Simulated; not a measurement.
# CoSi2 (Fm-3m): converging λ and the resistivity

Aim: find which meshes, smearing and cutoff the coupling and resistivity of CoSi2 (Fm-3m) need.

Program: an electronic-structure code. Level of theory: DFT PBE, scalar-relativistic, plane waves, PAW. Results are calculated unless marked as measured.

### 1. The starting structure

Symmetry: Fm-3m, No. 225, cubic system. Conventional cell: a = 5.356 Å, b = 5.356 Å, c = 5.356 Å, α = 90.00°, β = 90.00°, γ = 90.00°. Nearest to Co lie 8 Si at 2.32 Å. Si has 4 Co at 2.32 Å nearest. Farther neighbours are not listed.

### 2. Relaxation

The structure is brought to rest under this functional.

input.yaml

```yaml
crystal:
  lattice:
    - [0.0, 2.678, 2.678]
    - [2.678, 0.0, 2.678]
    - [2.678, 2.678, 0.0]
  atoms:
    - { symbol: Co, position: [0.0, 0.0, 0.0] }
    - { symbol: Si, position: [0.25, 0.25, 0.25] }
    - { symbol: Si, position: [0.75, 0.75, 0.75] }
kpoints:
  mp_grid: { grid: [10, 10, 10] }
hamiltonian:
  xc: pbe
scf:
  occupations: { method: gaussian, width: 0.1 }
output:
  forces: true
  stress: true
  eigenvalues: true
relax:
  adjacent_minimum: "off"
  f_tol: 0.005
  max_steps: 80
  cell: { stress_tol: 0.05 }
```

On the command line:

```sh
dft run input.yaml --threads 8 --pin off --max-ram 16384MiB --backend cpu --events-out ev --progress --plain --runs-dir out
```

Numbers of over 12 decimals in the logs are rounded to 6 here.

Log:

```text
[the first part of the log is left out]
  E_vxc        = -305.170590  (∫ρ·V_xc dr)
  E_paw        = -2541.393010  (= ΣΔE_a)
  E_vpaw       = -495.874917  (= ΣTr[D̂ρ^β])
  E_aug_tail   = 0.000158  (compensation charges beyond the density's cutoff)
  E_ewald      = -2316.908670
  E_smearing   = -0.003734  (= −TS)
  E_closure    = 0.000000  (closes the sum)
  Σ components = -6399.178637   (vs F -6399.178637, Δ=0.00e0)
--- Forces (eV/Å), atoms counted from 1 ---
  atom   1  Co     0.00000000    -0.00000000     0.00000000
  atom   2  Si     0.00000000     0.00000000     0.00000000
  atom   3  Si     0.00000000    -0.00000000    -0.00000000
  max |Σ_I F_I| component: 1.20e-16 eV/Å
--- Stress (GPa, compression-positive) ---
        0.001872      -0.000000       0.000000
       -0.000000       0.001872      -0.000000
       -0.000000      -0.000000       0.001872
  P = ⅓ Tr σ = 0.0019 GPa (0.019 kbar)
--- Band table (eV; the first three rows and the last of 47) ---
  k-point 0: bands = ["-81.9037", "-45.2184", "-45.2184", "-45.2184", "-0.2721", "8.7737", "8.7737", "8.7737", "10.9500", "10.9500", "13.5886", "16.2747", "16.2747", "16.2747", "16.2764", "16.2764", "16.2764"]
  k-point 1: bands = ["-81.9037", "-45.2186", "-45.2184", "-45.2184", "-0.1203", "8.3996", "8.8275", "8.8275", "10.9054", "10.9054", "13.6571", "14.6646", "15.3797", "15.3797", "17.1696", "17.1696", "18.0740"]
  k-point 2: bands = ["-81.9037", "-45.2192", "-45.2185", "-45.2185", "0.3308", "7.4431", "8.9690", "8.9690", "10.8232", "10.8232", "12.5875", "14.4936", "14.4936", "14.8088", "17.0096", "17.0096", "17.6874"]
  k-point 46: bands = ["-81.9036", "-45.2202", "-45.2198", "-45.2192", "4.4094", "5.1196", "6.4103", "7.3276", "10.3204", "10.7154", "10.9050", "11.3994", "12.1199", "15.7097", "17.4096", "17.8740", "20.4108"]
--- Relaxed structure (3 steps of the walk, 3 accepted, 1 SCFs on fresh bases) ---
  F+E_penalty+E_count = -6399.17863672 eV   max|allowed force component| = 8.943e-17 eV/Å   (the final SCF, on the basis selected at the relaxed cell)
  cell:  # Å, volume = 38.4901 Å³
    - [0, 2.679824, 2.679824]
    - [2.679824, 0, 2.679824]
    - [2.679824, 2.679824, 0]
  atoms:
    - { symbol: Co, position: [0, 0, 0] }
    - { symbol: Si, position: [0.25, 0.25, 0.25] }
    - { symbol: Si, position: [0.75, 0.75, 0.75] }
```

It took 2.5 s on 8 threads of Arm Neoverse N1, shared host; peak memory 0.38 GiB.

This run has no spin polarisation, although Co can carry a moment.

Little changed from the start: no atom moved by 0.005 Å and no cell edge by 0.1 %.

This step gave:

```yaml
pressure: 0.001872 GPa
volume_per_atom: 12.83 Å³
metallic_on_mesh: yes
gap_on_the_k_mesh: 0 eV
```

The largest force is now zero by symmetry and the largest stress component 0.0019 GPa, small enough for phonons.

### 3. Coupling and resistivity: k mesh 10×10×10

The k mesh carries the ground state and the response; it alone departs from the middle rung (q 2×2×2, k 8×8×8, scattering 12×12×12, Methfessel–Paxton 0.2 eV or Gaussian 0.15 eV for a magnet, default cutoff).

input.yaml

```yaml
crystal:
  lattice:
    - [0.0, 2.6798236633, 2.6798236633]
    - [2.6798236633, 0.0, 2.6798236633]
    - [2.6798236633, 2.6798236633, 0.0]
  atoms:
    - { symbol: Co, position: [0.0, 0.0, 0.0] }
    - { symbol: Si, position: [0.25, 0.25, 0.25] }
    - { symbol: Si, position: [0.75, 0.75, 0.75] }
kpoints:
  mp_grid: { grid: [10, 10, 10] }
hamiltonian:
  xc: pbe
scf:
  occupations: { method: methfessel_paxton, width: 0.2 }
output:
  eigenvalues: true
phonons:
  method: dfpt
  qmesh: [2, 2, 2]
  temperatures: { t_max: 1000, t_step: 50 }
  qpath:
    path:
      - [[0.0, 0.0, 0.0], [0.5, 0.0, 0.5], [0.625, 0.25, 0.625]]
      - [[0.375, 0.375, 0.75], [0.0, 0.0, 0.0], [0.5, 0.5, 0.5], [0.5, 0.25, 0.75], [0.5, 0.0, 0.5]]
    npoints: 10
  electrical_resistivity:
    mesh: [12, 12, 12]
    temperatures: [20.0, 50.0, 80.0, 100.0, 150.0, 200.0, 273.0, 300.0, 400.0, 500.0, 600.0, 800.0]
  superconductivity: { mesh: [12, 12, 12], eliashberg_equations: false }
```

Log:

```text
[...]
Crystal: 3 atoms, lattice volume = 38.490 Å³
Basis set: ecut = 420 eV, 749 PW (Γ), exchange–correlation on 54×54×54 points (8 copies of the dense FFT grid, shifted against one another)
Bands: 17, of which v1, the nominal top of the filled ones, is band 13 counted from 1 (12 counted from 0)
Symmetry: 48 space group operations
k-points: 47 of 1000
[...]
SCF iter   1: F=—  HF=-6399.176419 eV  |F-HF|=—  |Δ(HF+E_count)|=         —  Δρ=6.85e-3  dr2=1.75e-2  ethr=1.77e-3  ⟨swp⟩=5.0  Hψ=4007  notcnv=0
[...]
SCF iter  11: F=-6399.175290 eV  HF=-6399.175290 eV  |F-HF|=1.82e-12  |Δ(HF+E_count)|=  9.09e-13  S|Δr|=    0.00e0  Δρ=3.53e-8  dr2=3.14e-13  ethr=1.00e-12  ⟨swp⟩=5.6  Hψ=3183  notcnv=0
SCF 1 converged in 11 iterations: F = -6399.175290 eV  dr2 = 3.14e-13
[...]
phonons: the bands overlap, so this run is a metal and interpolates without the dipole-dipole term. If the crystal is really an insulator or semiconductor, its LO-TO splitting is missing
NSCF: frozen V_eff on 47 k-points
[...]
DFPT response loops at q = (0, 0, 0) (fractional): preconditioner auto → Kerker (q_TF=auto, 2.539 Å⁻¹) (partly filled bands, converged f_vac=0.000); β = 1.00, the filter's whole step (`scf.mixing.beta` (0.50) is not read by the response loops under this deck's `scf.mixing.preconditioner`; to damp them name `kerker` or `kerker_dos`, under which they read `scf.mixing.beta`, and type it under 1.00, their step now; both keys bind the ground state too); Broyden in place of MSR1
[...]
SCF iter   1: F=—  HF=-6399.176419 eV  |F-HF|=—  |Δ(HF+E_count)|=         —  Δρ=6.85e-3  dr2=1.75e-2  ethr=1.77e-3  ⟨swp⟩=5.0  Hψ=4007  notcnv=0
[...]
SCF iter  11: F=-6399.175290 eV  HF=-6399.175290 eV  |F-HF|=9.09e-13  |Δ(HF+E_count)|=  9.09e-13  S|Δr|=    0.00e0  Δρ=3.42e-8  dr2=2.90e-13  ethr=1.00e-12  ⟨swp⟩=2.2  Hψ=1568  notcnv=0
SCF 2 converged in 11 iterations: F = -6399.175290 eV  dr2 = 2.90e-13
[...]
SCF converged after 11 iterations
Stability not checked: this state was not tested for a lower state beside it, because cold or Methfessel-Paxton smearing, or corrected tetrahedra, fill the levels in a way that the test cannot read (fill_not_monotonic; see scf.lower_state_search)
Free energy (F): -6399.175290 eV
[...]
Internal energy: -6399.177803 eV  (E = F + TS)
E sigma→0 (E₀):  -6399.175919 eV
Entropy (-TS):   0.002512 eV (0.837 meV/atom)
Fermi energy:    12.845606 eV
[...]
--- Band table (eV; the first three rows and the last of 47) ---
  k-point 0: bands = [... 9 lower, 10.9511, 13.5883, 16.2748, 16.2748, 16.2748, 16.2770, 16.2770, 16.2770]
  k-point 1: bands = [... 9 lower, 10.9065, 13.6573, 14.6647, 15.3800, 15.3800, 17.1700, 17.1700, 18.0743]
  k-point 2: bands = [... 9 lower, 10.8243, 12.5882, 14.4940, 14.4940, 14.8087, 17.0099, 17.0099, 17.6873]
  k-point 46: bands = [... 9 lower, 10.7163, 10.9061, 11.4006, 12.1210, 15.7102, 17.4098, 17.8742, 20.4110]
--- Phonons (Γ-DFPT): 2 representative perturbations + reference (Σ response iterations 8) ---
  ASR residual: 2.670e-5 → 0.000e0 eV/Å²; symmetrization residual: 2.642e-8 eV/Å²
  ASR residual per site (eV/Å²): 2.67e-5 9.78e-7 9.78e-7
  Γ frequencies (cm⁻¹): 0.00 0.00 0.00 325.36 325.36 325.36 332.44 332.44 332.44
--- Phonons (arbitrary-q DFPT): 3 irreducible q on the 2×2×2 mesh ---
  q = [0.0000, 0.0000, 0.0000] (star 1, of the zone-centre solve; hermiticity 4.52e-9, symmetrization 1.06e-12): -0.00 -0.00 -0.00 325.36 325.36 325.36 332.44 332.44 332.44
  q = [0.0000, 0.0000, -0.5000] (star 4, 2 solved perturbations on 282 of 1000 k-point pairs; hermiticity 4.81e-9, symmetrization 2.59e-13): 113.32 113.32 297.52 309.54 309.54 337.38 350.38 354.64 354.64
  q = [0.0000, -0.5000, -0.5000] (star 3, 4 solved perturbations in 546 linear systems a pass and spin channel, the states on 171 of 1000 k-point pairs; hermiticity 1.29e-8, symmetrization 2.71e-13): 181.85 181.85 259.22 269.36 269.36 283.77 372.26 375.07 375.07
  sum rule: each row above includes the acoustic sum rule's correction from the zone centre's row sums; it moved no ω² by more than (0.35 cm⁻¹)²
  mesh force constants: q→R imaginary residual 2.32e-17; ASR residual 2.670e-5 → 0.000e0 eV/Å²; symmetrization residual 5.329e-15 eV/Å²
  interpolated dispersion: 62 rows × 9 modes
  density of states and harmonic sums: on the 20×20×20 q-mesh, interpolated from the force constants of a 2×2×2 supercell (no non-analytic term)
  largest difference from the sums on the solved wave vectors: F 5.68e-2 eV, S 8.91e-5 and C_V 3.23e-5 eV/K
  zero-point energy: 0.156189 eV/cell   skipped modes (ω ≤ 0): 3   left out of the sums: 4.17e-5 of the cell's modes: C_V's classical limit lies that fraction below 3 k_B per atom; for a crystal, a wire or a layer, F and S can be off by more, and a phonons.interpolated_qmesh denser along its periods is the remedy for the sampling
--- Electrical resistivity: potentials and phonons of a 2×2×2 supercell ---
  scattering by harmonic phonons alone, with no dipole-dipole term; scattering by other electrons, impurities, surfaces and spin disorder is left out, and so is spin–orbit coupling
  the resistivity is that of a variational response, whose dependence on the energy is improved iteratively
  at the Fermi level of each mesh (of a tensor a third of its trace):
           mesh   spin    states/(eV spin)  plasma energy (eV)         λ      λ_tr    ħω_log (meV)
       12×12×12                     0.5234              6.1985    0.4019    0.3940          25.844
          6×6×6                     0.5369              5.9320    0.3968    0.3963          26.021
          3×3×3                     0.6111              6.0621    0.4597    0.4645          27.573
  resistivity on the deck's mesh, µΩ·cm:
     T (K)       trace/3  mesh converged            xx            yy            zz    lowest order   relaxation time
     20.00     2.8455e-3              no     2.8455e-3     2.8455e-3     2.8455e-3       5.7377e-3         7.9955e-3
     50.00     2.0354e-1              no     2.0354e-1     2.0354e-1     2.0354e-1       2.9540e-1         2.6743e-1
     80.00     8.8942e-1              no     8.8942e-1     8.8942e-1     8.8942e-1        1.1149e0         9.9632e-1
    100.00      1.5847e0              no      1.5847e0      1.5847e0      1.5847e0        1.8698e0          1.6933e0
    150.00      3.7714e0              no      3.7714e0      3.7714e0      3.7714e0        4.0917e0          3.8728e0
    200.00      6.1472e0              no      6.1472e0      6.1472e0      6.1472e0        6.4374e0          6.2631e0
    273.00      9.5544e0              no      9.5544e0      9.5544e0      9.5544e0        9.8164e0          9.7117e0
    300.00      1.0782e1              no      1.0782e1      1.0782e1      1.0782e1        1.1044e1          1.0956e1
    400.00      1.5205e1              no      1.5205e1      1.5205e1      1.5205e1        1.5509e1          1.5444e1
    500.00      1.9508e1              no      1.9508e1      1.9508e1      1.9508e1        1.9900e1          1.9810e1
    600.00      2.3746e1              no      2.3746e1      2.3746e1      2.3746e1        2.4262e1          2.4109e1
    800.00      3.2131e1              no      3.2131e1      3.2131e1      3.2131e1        3.3018e1          3.2606e1
  mean free path at 20 K (of a tensor a third of its trace): 35392 nm by what each carries, 33820 by the Fermi surface alone
  Hall coefficient in a weak field at 20 K (a third of the trace): 2.343e-10 m³/C (how far it moves between the two finest meshes is not known); by each state's relaxation time: 1.874e-10 m³/C; by a constant relaxation time: 2.312e-10 m³/C
[...]
the resistivity times a path that all electrons share, by the Fermi surface of the deck's mesh alone (a third of the trace): 9.623e-16 Ω·m²
  not converged in the mesh (λ; the resistivity at 20 K by 4.21 %; the resistivity at 50 K by 6.84 %; the resistivity at 80 K by 7.34 %; the resistivity at 100 K by 7.40 %; the resistivity at 150 K by 7.81 %; the resistivity at 200 K by 8.16 %; the resistivity at 273 K by 8.40 %; the resistivity at 300 K by 8.43 %; the resistivity at 400 K by 8.44 %; the resistivity at 500 K by 8.38 %; the resistivity at 600 K by 8.2 [...]
  vibrations of 8 cells: unjudged by the run; compare a larger repeat
  the changes of the potential over all sites missed a rigid shift's by 0.00 % (the site terms' by 0.01 %)
  at the force constants' own smearing the fine mesh and the k-points of their solves give squared frequencies that differ by 1.4 % of the larger at the most, at (0, 0, -0.5)
--- Superconductivity: potentials and phonons of a 2×2×2 supercell ---
  pairing by harmonic phonons, in the closed forms alone; spin fluctuations are left out, and so is spin–orbit coupling
           mesh         λ    ħω_log (meV)  μ* declared at (meV)
       12×12×12    0.4019          25.844               31.424
          6×6×6    0.3968          26.021               31.464
          3×3×3    0.4597          27.573               32.505
  λ by the species' shares of the modes' patterns: Co 0.1673, Si 0.2346
  transition temperature on the deck's mesh (K), isotropic and anisotropic, restricted to the Fermi surface (FSR) and over the full bandwidth (FBW), and the last with the density of states resolved in a narrower window:
        μ*   McMillan   Allen–Dynes      iso. FSR      iso. FBW    aniso. FSR    aniso. FBW  narrow window
      0.08      1.998         2.034             -             -             -             -              -
      0.10      1.293         1.314             -             -             -             -              -
      0.12      0.767         0.778             -             -             -             -              -
      0.13      0.567         0.575             -             -             -             -              -
      0.14      0.406         0.411             -             -             -             -              -
      0.16      0.183         0.186             -             -             -             -              -
      0.20      0.017         0.017             -             -             -             -              -
  not judged without the Eliashberg equations: between neighbouring meshes, the two finest first, λ moves by 1.26 % and 15.86 %
  vibrations of 8 cells: unjudged by the run; compare a larger repeat
[...]
```

Wall time 1.7 min (8 threads); peak memory 2.4 GiB; 12 min of CPU time.

This step gave:

```yaml
zero_point_energy: 0.1562 eV/cell
share_of_imaginary_modes_in_the_plain_interpolation_between_solved_wavevectors: 0
highest_frequency_solved_or_plainly_interpolated: 387.3 cm⁻¹
debye_temperature_second_moment: 543 K
resistivity_at_300_k: 10.78 μΩ cm
coupling_constant_lambda: 0.4019
density_of_states_at_the_fermi_level: 0.5234 states/eV a spin and cell
log_mean_phonon_energy_omega_log: 25.84 meV
transport_coupling_constant_lambda_tr: 0.394, 0.394, 0.394 (xx, yy, zz)
drude_plasma_energy: 6.198, 6.198, 6.198 eV (xx, yy, zz)
resistivity_times_mean_free_path: 9.623, 9.623, 9.623 × 10⁻¹⁶ Ω m² (xx, yy, zz)
second_moment_phonon_energy_omega: 31.42 meV
```

Solved on the 2×2×2 mesh alone; all other wavevectors are interpolated. Phonon branches along the path, in cm⁻¹:

| point | branch 1 | branch 2 | branch 3 | branch 4 | branch 5 | branch 6 | branch 7 | branch 8 | branch 9 |
| --- | --- | --- | --- | --- | --- | --- | --- | --- | --- |
| Γ | 0 | 0 | 0 | 325 | 325 | 325 | 332 | 332 | 332 |
| halfway | 120 | 120 | 198 | 298 | 299 | 299 | 358 | 364 | 364 |
| X | 182 | 182 | 259 | 269 | 269 | 284 | 372 | 375 | 375 |
| halfway | 177 | 196 | 255 | 262 | 271 | 299 | 365 | 374 | 379 |
| U | 164 | 225 | 233 | 270 | 276 | 321 | 355 | 371 | 379 |
| jump to K | 164 | 225 | 233 | 270 | 276 | 321 | 355 | 371 | 379 |
| halfway | 96 | 133 | 215 | 300 | 306 | 321 | 348 | 357 | 369 |
| Γ | 0 | 0 | 0 | 325 | 325 | 325 | 332 | 332 | 332 |
| halfway | 84 | 84 | 197 | 313 | 313 | 314 | 347 | 347 | 365 |
| L | 113 | 113 | 298 | 310 | 310 | 337 | 350 | 355 | 355 |
| halfway | 143 | 174 | 268 | 286 | 290 | 342 | 343 | 364 | 373 |
| W | 193 | 222 | 222 | 268 | 270 | 342 | 342 | 361 | 387 |
| halfway | 188 | 195 | 250 | 263 | 270 | 309 | 365 | 366 | 383 |
| X | 182 | 182 | 259 | 269 | 269 | 284 | 372 | 375 | 375 |

The phonon branches as a text plot (rows in cm⁻¹):

```
    379 |        ***************                      ***********
    363 |    *******  **************       ****** **************
    347 |  ****            **********    *******************
    331 |***               * ***  ********     ****        *
    315 | *****         ***     ******  ***********         **
    299 |    ****      *     *****              ******        *
    282 |       *******  ******                *    *****      **
    266 |         *********                           *  ********
    250 |        *     **   ***               *        **    **
    234 |       *        ***   *             *           * **
    218 |                ***    *                        ***
    202 |      *       **   *               *           *   **
    186 |           ***      **  *                     * ********
    169 |    **   **   ****                *          * *
    153 |        *         *   *                     * *
    137 |       *           *   * **                ***
    121 |   *  *             **           *      ****
    105 |    **                * *  *         ***
     89 |  *                    * **     *  **
     73 |   *                    *         *
     56 |  *                      ****    *
     40 | *                         *   **
     24 | *                          *  *
      8 |*                            **
         Γ           X  U|K            Γ         L        W     X
```

The Eliashberg function α²F has structure finer than the step of the table below, so its rows give means over 1 meV, whole bins alone (the curve runs from 0.188 to 47.8 meV). Peaks (meV: height): α²F 21.2: 0.157, 37.7: 0.346, 45.2: 0.909; α²F tr 21.2: 0.189, 33.6: 0.296, 45.2: 0.923.

Table of Eliashberg function α²F by phonon energy; means over each step:

| phonon energy (meV) | α²F | α²F tr |
| --- | --- | --- |
| 2 | 6.6e-5 | 0 |
| 3 | 3.2e-4 | 5.0e-5 |
| 4 | 0.00112 | 2.3e-4 |
| 5 | 0.00292 | 7.2e-4 |
| 6 | 0.00494 | 0.00138 |
| 7 | 0.00783 | 0.00247 |
| 8 | 0.0122 | 0.00422 |
| 9 | 0.0186 | 0.00711 |
| 10 | 0.0263 | 0.0113 |
| 11 | 0.0352 | 0.0172 |
| 12 | 0.0469 | 0.0267 |
| 13 | 0.0591 | 0.0401 |
| 14 | 0.0783 | 0.0636 |
| 15 | 0.101 | 0.0938 |
| 16 | 0.115 | 0.118 |
| 17 | 0.128 | 0.141 |
| 18 | 0.137 | 0.161 |
| 19 | 0.145 | 0.178 |
| 20 | 0.145 | 0.180 |
| 21 | 0.147 | 0.179 |
| 22 | 0.104 | 0.125 |
| 23 | 0.0802 | 0.0958 |
| 24 | 0.0776 | 0.0915 |
| 25 | 0.0720 | 0.0857 |
| 26 | 0.0668 | 0.0808 |
| 27 | 0.0403 | 0.0480 |
| 28 | 0.0246 | 0.0283 |
| 29 | 0.0385 | 0.0511 |
| 30 | 0.0773 | 0.108 |
| 31 | 0.0927 | 0.130 |
| 32 | 0.0788 | 0.109 |
| 33 | 0.153 | 0.200 |
| 34 | 0.222 | 0.262 |
| 35 | 0.224 | 0.226 |
| 36 | 0.246 | 0.222 |
| 37 | 0.283 | 0.232 |
| 38 | 0.276 | 0.206 |
| 39 | 0.235 | 0.154 |
| 40 | 0.155 | 0.103 |
| 41 | 0.0747 | 0.0820 |
| 42 | 0.0807 | 0.0665 |
| 43 | 0.178 | 0.153 |
| 44 | 0.273 | 0.250 |
| 45 | 0.651 | 0.642 |
| 46 | 0.530 | 0.501 |
| 47 | 0.225 | 0.234 |

Resistivity, by row:

| T (K) | ρ_xx (μΩ cm) | ρ_yy | ρ_zz | ρ by Ziman's lowest order, mean | ρ by relaxation times, mean | within 2 % of the coarser mesh |
| --- | --- | --- | --- | --- | --- | --- |
| 20 | 0.002845 | 0.002845 | 0.002845 | 0.005738 | 0.007996 | no |
| 50 | 0.2035 | 0.2035 | 0.2035 | 0.2954 | 0.2674 | no |
| 80 | 0.8894 | 0.8894 | 0.8894 | 1.115 | 0.9963 | no |
| 100 | 1.585 | 1.585 | 1.585 | 1.87 | 1.693 | no |
| 150 | 3.771 | 3.771 | 3.771 | 4.092 | 3.873 | no |
| 200 | 6.147 | 6.147 | 6.147 | 6.437 | 6.263 | no |
| 273 | 9.554 | 9.554 | 9.554 | 9.816 | 9.712 | no |
| 300 | 10.78 | 10.78 | 10.78 | 11.04 | 10.96 | no |
| 400 | 15.21 | 15.21 | 15.21 | 15.51 | 15.44 | no |
| 500 | 19.51 | 19.51 | 19.51 | 19.9 | 19.81 | no |
| 600 | 23.75 | 23.75 | 23.75 | 24.26 | 24.11 | no |
| 800 | 32.13 | 32.13 | 32.13 | 33.02 | 32.61 | no |

(Part 1 of 7 ends here.)

[Logs are printed without paths, hosts, clocks, repeated set-up lines and the standing remarks that a program may print on its own settings, such as how far it seeks lower states.]

[Hosts, paths, dates, database ids (printed as entryN), source tags and the programs' standing remarks are cut or masked in the printed files.]
